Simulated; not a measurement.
Records of electronic-structure calculations.

```xyz
7
Lattice="10.430 0.000 0.000 0.000 11.934 0.000 0.000 0.000 2.458" Properties=species:S:1:pos:R:3 subject="The perfect Cu wire along [110], 7 atoms a period" method="DFT PBE, plane waves, PAW; relaxation of a wire's period; PAW set soft_1 (and 1 further level or step)" program="unnamed code" settings_of_one_run="cutoff 420 eV, 1×1×32 k-mesh, Fermi-Dirac occupations, smearing width 0.05 eV, PAW set soft 1" cost="2 runs, 97 s in all on 4 threads of Intel Xeon Platinum 8259CL at 2.50GHz (Skylake/Cascade Lake), shared host (the runs of this entry)" notes="Values taken over the cell’s volume include its vacuum." cell_length_pbe="2.458 Å" ballistic_conductance_by_band_crossings_a_lower_bound_pbe="6 G₀"
Cu    5.215    3.482    0.000
Cu    5.215    5.967    0.000
Cu    3.411    4.717    1.229
Cu    3.411    7.217    1.229
Cu    7.019    4.717    1.229
Cu    7.019    7.217    1.229
Cu    5.215    8.451    0.000
```

[Logs are printed without paths, hosts, clocks, repeated set-up lines and the standing remarks that a program may print on its own settings, such as how far it seeks lower states.]

[Hosts, paths, dates, database ids (printed as entryN), source tags and the programs' standing remarks are cut or masked in the printed files.]
